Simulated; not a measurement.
# SiC/Mg: a contact from a semiconductor to a metal, part 3 of 5

Aim: where the metal's Fermi level sits in the semiconductor's gap in SiC/Mg, and what the stack passes. The semiconductor is SiC zinc blende(111), undoped, with its far face capped by hydrogen, and the metal is Mg hcp(0001), in direct contact. After relaxation the nearest pair at the metal is Mg–Si at 3.00 Å, at a slant. The common net has a side of 3.097 Å, which strains the semiconductor by +0.0 % and the metal by -2.9 %, against typed lattice constants near PBE's. The first steps treat the bulk crystals alone.

PBE DFT, plane waves, PAW files (the session's first sound run).

So far. Step 4 (Relaxing the interfaces): The largest force component on a free atom ends at 0.0053 eV/Å. At one or more of this run's solves the program warned of density in the dipole ramp over its bound, where dipole, forces and levels can be off.

## (5) T(E) from the semiconductor into the metal, atomic planes in the barrier 6, gap between the electrodes 10.01 Å

This step: PBE DFT, plane waves, PAW files; ballistic transmission by layer matching between semi-infinite leads.

System of this step: SiC/Mg. The cell holds 39 atoms: 13 C, 13 Si, 12 Mg and 1 H. Cell: a = 3.097 Å, b = 3.097 Å, c = 91.164 Å, α = 90.0°, β = 90.0°, γ = 120.0°. Regions: left electrode, 20 atoms (10 C and 10 Si); barrier, 6 atoms (3 C and 3 Si); right electrode, 12 atoms (12 Mg). Vacuum lies along c.

The semiconductor is one lead and the metal the other. The lead's open channels mark its band edges against the Fermi level.

File input.yaml:

```yaml
crystal:
  lattice:
    - [3.097, 0.0, 0.0]
    - [-1.5485, 2.6820806755, 0.0]
    - [0.0, 0.0, 91.1638513143]
  atoms:
    - { symbol: C, position: [0.66666667, 0.33333333, 0.165635828] }
    - { symbol: Si, position: [0.0, 0.0, 0.1725695998] }
    - { symbol: C, position: [0.0, 0.0, 0.1933734937] }
    - { symbol: Si, position: [0.33333333, 0.66666667, 0.2003072655] }
    - { symbol: C, position: [0.33333333, 0.66666667, 0.2211111594] }
    - { symbol: Si, position: [0.66666667, 0.33333333, 0.2280449312] }
    - { symbol: C, position: [0.66666667, 0.33333333, 0.2488488251] }
    - { symbol: Si, position: [0.0, 0.0, 0.2557825968] }
    - { symbol: C, position: [0.0, 0.0, 0.2765864908] }
    - { symbol: Si, position: [0.33333333, 0.66666667, 0.2835202625] }
    - { symbol: C, position: [0.33333333, 0.66666667, 0.3043241565] }
    - { symbol: Si, position: [0.66666667, 0.33333333, 0.3112579282] }
    - { symbol: C, position: [0.66666667, 0.33333333, 0.3320618222] }
    - { symbol: Si, position: [0.0, 0.0, 0.3389955939] }
    - { symbol: C, position: [0.0, 0.0, 0.3597994879] }
    - { symbol: Si, position: [0.33333333, 0.66666667, 0.3667332596] }
    - { symbol: C, position: [0.33333333, 0.66666667, 0.3875371536] }
    - { symbol: Si, position: [0.66666667, 0.33333333, 0.3944709253] }
    - { symbol: C, position: [0.66666667, 0.33333333, 0.4152654521] }
    - { symbol: Si, position: [0.0, 0.0, 0.4221919402] }
    - { symbol: C, position: [0.0, 0.0, 0.4429919052] }
    - { symbol: Si, position: [0.33333333, 0.66666667, 0.449910491] }
    - { symbol: C, position: [0.33333333, 0.66666667, 0.4707257434] }
    - { symbol: Si, position: [0.66666667, 0.33333333, 0.4776082969] }
    - { symbol: C, position: [0.66666667, 0.33333333, 0.4984415285] }
    - { symbol: Si, position: [0.0, 0.0, 0.5055828169] }
    - { symbol: Mg, position: [0.33333333, 0.66666667, 0.5319731723] }
    - { symbol: Mg, position: [0.0, 0.0, 0.5603067557] }
    - { symbol: Mg, position: [0.33333333, 0.66666667, 0.5884976847] }
    - { symbol: Mg, position: [0.0, 0.0, 0.6171568707] }
    - { symbol: Mg, position: [0.33333333, 0.66666667, 0.6458160566] }
    - { symbol: Mg, position: [0.0, 0.0, 0.6744752425] }
    - { symbol: Mg, position: [0.33333333, 0.66666667, 0.7031344285] }
    - { symbol: Mg, position: [0.0, 0.0, 0.7317936144] }
    - { symbol: Mg, position: [0.33333333, 0.66666667, 0.7604528003] }
    - { symbol: Mg, position: [0.0, 0.0, 0.7891119862] }
    - { symbol: Mg, position: [0.33333333, 0.66666667, 0.8177711722] }
    - { symbol: Mg, position: [0.0, 0.0, 0.8464303581] }
    - { symbol: H, position: [0.66666667, 0.33333333, 0.1535696419] }
kpoints:
  mp_grid: { grid: [12, 12, 1] }
scf:
  occupations: { method: fermi_dirac, width: 0.1 }
  max_iter: 150
hamiltonian:
  xc: pbe
efield:
  axis: 3
  dipole_correction: true
output:
  transmission:
    kmesh: [18, 18]
    e_range: [-2.5, 2.5]
    de: 0.05
    leads: [[8, 10], [32, 34]]
  dos: { projected: true, e_range: [-6, 5], de: 0.05 }
  write_potential: true
  write_density: true
  volumetric_format: npy
  elf: true
```

The run is started by

```console
$ dft run input.yaml --threads 4 --pin off --max-ram 12288MiB --backend cpu --events-out ev --progress --plain --runs-dir out
```

Numbers of over 12 decimals in the logs are rounded to 6 here.

The log of the run:

```text
[...]
Crystal: 39 atoms, lattice volume = 757.244 Å³
Basis set: ecut = 420 eV, 14717 PW (Γ)
Bands: 152, of which v1, the nominal top of the filled ones, is band 113 counted from 1 (112 counted from 0)
Symmetry: 6 space group operations
[...]
k-points: 19 of 144 (time reversal used)
[...]
SCF iter   1: F=—  HF=-34633.761068 eV  |F-HF|=—  |Δ(HF+E_count)|=         —  Δρ=2.57e-3  dr2=3.83e0  ethr=1.77e-3  p=-0.058 e·Å  D=-1.40e-2 V/Å  ΔV_dip=1.27 eV  dr2_dipole=1.18e0  V_vac-E_F(+/−)=3.75/2.48 eV  ⟨swp⟩=12.0  Hψ=17637  notcnv=0  defer=280
[...]
SCF iter  14: F=-34633.697954 eV  HF=-34633.697954 eV  |F-HF|=4.47e-8  |Δ(HF+E_count)|=   1.37e-8  Δρ=1.46e-6  dr2=6.13e-8  ethr=4.44e-11  p=-0.025 e·Å  D=-6.09e-3 V/Å  ΔV_dip=0.56 eV  dr2_dipole=4.52e-9  V_vac-E_F(+/−)=3.72/3.16 eV  ⟨swp⟩=23.9  Hψ=15523  notcnv=0
SCF 1 converged in 14 iterations: F = -34633.697954 eV  dr2 = 6.13e-8
[...]
transmission: 222 of 2220 steps passed
transmission: 444 of 2220 steps passed
[...]
transmission: 2220 of 2220 steps passed
WARN: The output density's exchange-correlation potential varies sharply where the density is thin. Do not read a vacuum level from v_tot or v_xc, or from such a field of the output density. On a cell that repeats whose density bears no net charge and no dipole along the vacuum's axis use v_es (v_loc + v_h of the components); under efield.dipole_correction with no amplitude use v_es + v_field, which holds any externa [...]
SCF converged after 14 iterations
Free energy (F): -34633.697954 eV
[...]
Internal energy: -34633.510438 eV  (E = F + TS)
E sigma→0 (E₀):  -34633.604196 eV
Entropy (-TS):   -0.187516 eV (-4.808 meV/atom)
Fermi energy:    4.851014 eV
Dipole field:    D = -0.006135 V/Å  (p = -0.025676 e·Å, saw-weighted, corrected)
Work function:   Φ+ = 3.7209 eV   Φ− = 3.1615 eV
[...]
--- Band table (eV; the first three rows and the last of 19) ---
  k-point 0: bands = [... 109 lower, 3.7639, 3.7639, 3.8581, 3.8581, 4.1469, 4.9746, 5.8462, 6.7380, ... 35 higher]
  k-point 1: bands = [... 109 lower, 3.6247, 3.6278, 3.7144, 3.7877, 4.2613, 5.0935, 5.9653, 6.8570, ... 35 higher]
  k-point 2: bands = [... 109 lower, 3.4414, 3.5144, 3.5829, 3.7069, 4.6100, 5.4437, 6.3110, 7.1967, ... 35 higher]
  k-point 18: bands = [... 109 lower, 4.7095, 4.7812, 4.8502, 4.8915, 5.0468, 5.0666, 5.0731, 5.3575, ... 35 higher]
--- Transmission ---
  basis      : 73 plane waves across, 60 finite elements along
  points     : 37, standing for a mesh of 18 x 18
  energies   : 101 from -2.500000 to 2.500000 eV about the Fermi level, 0.050000 eV apart; the leads are filled to 0.000000 eV, and channels, transmission and decay are at 0.000000 eV
  crystal 0  : C1Si1, at the sites [8, 10], period 2.5287 Å, over 31.61 Å; its Hamiltonian steps by up to 3.5 meV
    offset         : up to 0.0000 Å between an atom of the period and one for which it stands
    channels       : 0.000000e0 a spin
    conductance    : none, the energies end too early or step too widely for 300 K: set another output.transmission.e_range or a lower de, or, where they end at an eighth of basis.ecutwfc, a higher one
    slowest decay  : 0.1483 /Å at (0.5000, 0.0000)
  crystal 1  : Mg2, at the sites [32, 34], period 5.2254 Å, over 26.13 Å; its Hamiltonian steps by up to 8.2 meV
[...]
channels       : 8.734568e-1 a spin
[...]
slowest decay  : 0.0152 /Å at (0.1667, 0.1667)
  junction   : crystal 0 to crystal 1, 31.54 to 60.88 Å
    transmission   : 0.000000e0 a spin
[...]
```

Elapsed: 4 min, on 4 threads of Arm Neoverse V1, shared host; peak memory 3.8 GiB.

The column dr2 measures how far the density is from self-consistency, as an energy; F and HF (Harris–Foulkes) agree once it is small.

Numbers from this step:

- free energy: -34633.6980 eV
- Fermi energy: 4.851 eV
- level to which the leads are filled: 0 eV from the Fermi level
- transmission at the Fermi level (a spin, zone mean): 0
- channels of the lower lead: 0
- channels of the upper lead: 0.8735
- potential step in the lower lead: 3.5 meV
- potential step in the upper lead: 8.2 meV
- work function, upper face: 3.721 eV
- work function, lower face: 3.162 eV
- dipole moment: -0.02568 e·Å
- dipole field: -0.006135 V/Å

One spin. Transmission, zone mean against energy, zero at the Fermi level:

energy (eV), transmission, zone mean and a bar:
```
    -2.50      0.594 ##############################
    -2.35      0.575 #############################
    -2.25      0.532 ###########################
    -2.10      0.446 #######################
    -1.95      0.358 ##################
    -1.80      0.271 ##############
    -1.70      0.208 ##########
    -1.55      0.142 #######
    -1.40      0.065 ###
    -1.30      0.052 ###
    -1.15      0.015 #
    -1.00      0.000 
    -0.90      0.000 
    -0.75      0.000 
    -0.60      0.000 
    -0.45      0.000 
    -0.35      0.000 
    -0.20      0.000 
    -0.05      0.000 
     0.00      0.000 
     0.05      0.000 
     0.20      0.000 
     0.35      0.003 
     0.45      0.008 
     0.60      0.032 ##
     0.75      0.043 ##
     0.90      0.086 ####
     1.00      0.103 #####
     1.15      0.131 #######
     1.30      0.162 ########
     1.40      0.186 #########
     1.55      0.223 ###########
     1.70      0.241 ############
     1.80      0.238 ############
     1.95      0.289 ###############
     2.10      0.310 ################
     2.25      0.349 ##################
     2.35      0.389 ####################
     2.40      0.412 #####################
     2.50      0.391 ####################
```

One spin. Open channels, zone mean against energy, zero at the Fermi level:

| energy (eV) | lower lead | upper lead |
| --- | --- | --- |
| -2.50 | 1.45 | 0.818 |
| -2.35 | 1.35 | 0.873 |
| -2.25 | 1.30 | 0.873 |
| -2.10 | 1.08 | 0.920 |
| -1.95 | 0.861 | 0.929 |
| -1.80 | 0.676 | 0.944 |
| -1.70 | 0.583 | 0.907 |
| -1.55 | 0.435 | 0.910 |
| -1.40 | 0.306 | 0.948 |
| -1.30 | 0.287 | 1.00 |
| -1.15 | 0.120 | 0.966 |
| -1.00 | 0 | 1.02 |
| -0.90 | 0 | 0.929 |
| -0.75 | 0 | 0.948 |
| -0.60 | 0 | 0.836 |
| -0.45 | 0 | 0.769 |
| -0.35 | 0 | 0.799 |
| -0.20 | 0 | 0.892 |
| -0.05 | 0 | 0.873 |
| 0.00 | 0 | 0.873 |
| 0.05 | 0 | 0.855 |
| 0.20 | 0 | 0.929 |
| 0.35 | 0.00926 | 0.954 |
| 0.45 | 0.0278 | 0.972 |
| 0.60 | 0.0648 | 1.05 |
| 0.75 | 0.0648 | 1.32 |
| 0.90 | 0.120 | 1.25 |
| 1.00 | 0.139 | 1.27 |
| 1.15 | 0.176 | 1.25 |
| 1.30 | 0.213 | 1.25 |
| 1.40 | 0.269 | 1.32 |
| 1.55 | 0.306 | 1.29 |
| 1.70 | 0.343 | 1.29 |
| 1.80 | 0.343 | 1.19 |
| 1.95 | 0.435 | 1.28 |
| 2.10 | 0.509 | 1.28 |
| 2.25 | 0.528 | 1.45 |
| 2.35 | 0.602 | 1.48 |
| 2.50 | 0.602 | 1.47 |

Projected DOS an atom over height of the atomic layer and energy from the Fermi level. Layers: H C Si C Si C Si C Si C Si C Si C Si C Si C Si C Si C Si C Si C Si Mg Mg Mg Mg Mg Mg Mg Mg Mg Mg Mg Mg; projections on atoms miss part of the total, and the computed bands can run out at the top of the range; a column is the mean of 3 neighbouring layers, the last of those left over.

Ten even steps from '_' (0.000 states/eV) to '@' (0.640 states/eV), each cell a mean:
```
====++==++==++====________
====++==++==++====________
--==++==++==++====________
::::--::--::--::==________
::::::::::::::::--........
__..............::........
__..............::........
________________::::......
________________..::::::::
________________..::::::..
________________..........
________________....::::::
..::..::..::..::::::------
--++--**--**--++==--======
==%%++%%++%%++%%**----====
++@@**@@**@@**@@**========
++@@##@@##@@##@@**--======
++@@##@@##@@##@@##------==
==@@**%%##%%##%%**--====--
++##++##**##**##**--------
++++++++==++==++++::----::
**++++++++++++**++::::::::
```
Columns: height of the atomic layer (Å) from 14.9 to 74.5 (not evenly spaced); rows upwards: energy from the Fermi level (eV) from -6 to 5.

Valence density in the ca plane at fractional y = 1.000, with atoms of Si and C and Mg within 0.2 Å of it. It is the smooth field of the valence electrons, not physical close to the nuclei.

Ten steps, logarithmic in the rise over the least value, from '0' (0 e/Å³) to '9' (21 e/Å³), each cell a mean:
```
23444310000000001110121100000005885100000000
12333210001110001222111000000001331000000000
01122211112221111222100000000000000000000000
00011111123321111221100000000000000000000000
00112111122321111221100000000000000000000000
11223210011211011222110000000000110000000000
23344210000000001211111000000003663000000000
33444310000000001100121100000016996100000000
```
Columns run along c (16.0 Å, from fractional 0.43 to 0.61 of the cell), rows up along a (3.1 Å). Atoms in or near the plane, at fractional coordinates: C at (0.44, 0.00), Si at (0.51, 0.00), Mg at (0.56, 0.00).

Electrostatic potential energy in the ca plane at fractional y = 1.000, with atoms of Si and C and Mg within 0.2 Å of it. With pseudopotentials it is smooth inside the atoms' cores, unlike the true potential.

Ten even steps from '0' (-47 eV) to '9' (8 eV), each cell a mean:
```
99999999999999999999830016720289999999999730
99999999999999999999974368976789999999999864
99999999999999999999988889998888999888899988
99999999999999999999999999998778998877899999
99999999999999999999999999998778999877899999
99999999999999999999987678998889999988999987
99999999999999999999851137842589999999999841
99999999999999999999720016600179999999999720
```
Columns run along c (16.0 Å, from fractional 0.08 to 0.26 of the cell; values clipped at the 3rd and 97th percentile), rows up along a (3.1 Å). Atoms in or near the plane, at fractional coordinates: Si at (0.17, 0.00), C at (0.19, 0.00), Si at (0.26, 0.00).

ELF in the ca plane at fractional y = 1.000, with atoms of Si and C and Mg within 0.2 Å of it. It is the smooth field of the valence electrons, not physical close to the nuclei.

Ten even steps from '0' (0.02) to '9' (0.93), each cell a mean:
```
99635740000000013322499976555303333046776665
67789841123431125765578753345520220256544555
23578632368873235786444410025552112454200145
00234324579984345775212100004665555553000035
11356533579984345776322200014654334554100135
35689741246652135786566631135531000355322355
78768841001211014543589865445411331146666665
99503740000000013213599976555303223046777765
```
Columns run along c (16.0 Å, from fractional 0.43 to 0.61 of the cell), rows up along a (3.1 Å). Atoms in or near the plane, at fractional coordinates: C at (0.44, 0.00), Si at (0.51, 0.00), Mg at (0.56, 0.00).

The semiconductor's channels close between -1.10 and +0.35 eV. In the worse lead the potential repeats within 8.2 meV, which the program lets pass.

[end of part 3 of 5]

[Logs are printed without paths, hosts, clocks, repeated set-up lines and the standing remarks that a program may print on its own settings, such as how far it seeks lower states.]

[Hosts, paths, dates, database ids (printed as entryN), source tags and the programs' standing remarks are cut or masked in the printed files.]
